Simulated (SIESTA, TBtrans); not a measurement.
# Tunnelling through MgO(001) between ordered FeCo, Co at both faces (100) leads: a fit and a prediction

The table gives the conductance of members of one series, with one more withheld. Fit G = G_c exp(−β n) to the rows shown, and predict the conductance at n = 3.

How it was computed: SIESTA 5.4.2 with TranSIESTA and TBtrans: numerical atomic orbitals, PseudoDojo norm-conserving files converted to PSML, energy shift 0.01 Ry unless named, half-infinite leads by self-energies, 300 K. The conductance is the thermal mean of T(E) in units of G0 = 2e²/h for one cell. Level: PBE, DZP, Hamiltonian from a periodic run; members relaxed at DZP to 0.1 eV/Å with the electrode layers held, n = 1 not to the force limit. T(E) is on a 18x18 transverse mesh. The cell's area is 8.16 Å². Spin-polarised, leads parallel.

The runs side by side:

| n (layers) | G (G0) | ln G | RA (Ω µm²) |
| --- | --- | --- | --- |
| 1 | 0.1402 | −1.965 | 0.00751 |
| 5 | 2.143e−4 | −8.448 | 4.91 |
| 7 | 8.887e−6 | −11.631 | 119 |
| 9 | 3.699e−7 | −14.810 | 2850 |

What this shows: Least squares on ln G over 4 rows: Σn = 22, Σn² = 156, Σ ln G = −36.853, Σ n ln G = −258.910. The slope is (4 × −258.910 − 22 × −36.853) / (4 × 156 − 22²) = −1.606, so β = 1.606 per layer, and ln G_c = −0.379. The span of the barrier's atoms grows by 2.18 Å per layer, so β is 0.74 per Å and the amplitude decays with κ = β/2 = 0.37 Å⁻¹. The rows lie within a factor of 1.04 of the line. At n = 3 the fit gives exp(−0.379 − 1.606 × 3) = 0.00553 G0. The run that was withheld gave 0.00501 G0, so the prediction is 10 % high, more than the scatter of the other rows. With the withheld row in place the slopes between neighbours are 1.67, 1.58, 1.59, 1.59 per layer; the runs don't show why they differ.

**Limits.** Semilocal functionals give too small a gap, so real barriers decay faster as a rule. One termination; the basis was not enlarged beyond DZP; the film is strained to the lead's lattice; no defects, disorder or spin-orbit coupling. This form is given only to series whose shown rows lie within a factor of 1.65 of a line, with slopes between neighbours within a factor of 1.6 and one mesh throughout; the size of the miss is not tested, but a member that had flattened out under 2e-5 G0 would have been cut before. Of the 1065 sessions of this class, the number left out whole is 284, for an early edition of the runs, faulty files, no convergence, a gapped lead or one at a band edge, G over 15 % from T(E_F), a Fermi level near vacuum, forces over 9 eV/Å or a relaxation far from its end, over 0.1 electron out of balance, couplings past the next layer or a poor join to the electrodes, a rerun that disagreed, or no guest. 242 sessions, partly the same, have records that are kept apart from joined tables.

Measured cost of this study's runs, whether or not they are used above (PBE, spin-polarised, basis DZP), on shared hosts:

| program | run | formula | atoms | k-mesh | transverse mesh | hardware | runs | wall time |
| --- | --- | --- | --- | --- | --- | --- | --- | --- |
| SIESTA | SCF | FeCo; MgFe8Co9O | 6 to 19 | 10×10×2 | 18×18 | 4 MPI ranks of Arm Neoverse V1 | 2 | 71 s to 6.2 min each |
| TBtrans | transmission | MgFe8Co9O | 19 | 10×10×2 | 18×18 | 4 MPI ranks of Arm Neoverse V1 | 1 | 9.9 min |
| SIESTA | relaxation | various | 23 to 35 | 4×4×1 | – | 4 MPI ranks of Arm Neoverse V2 | 4 | 7.1 to 22 min each |
| SIESTA | SCF | various | 6 to 35 | 10×10×2 | 18×18 | 4 MPI ranks of Arm Neoverse V2 | 8 | 56 s to 18 min each |
| TBtrans | transmission | various | 23 to 35 | 10×10×2 | 18×18 | 4 MPI ranks of Arm Neoverse V2 | 4 | 8.3 to 9.3 min each |

Each time is that of one step. Some steps read the files of earlier runs, which need not all be listed here.
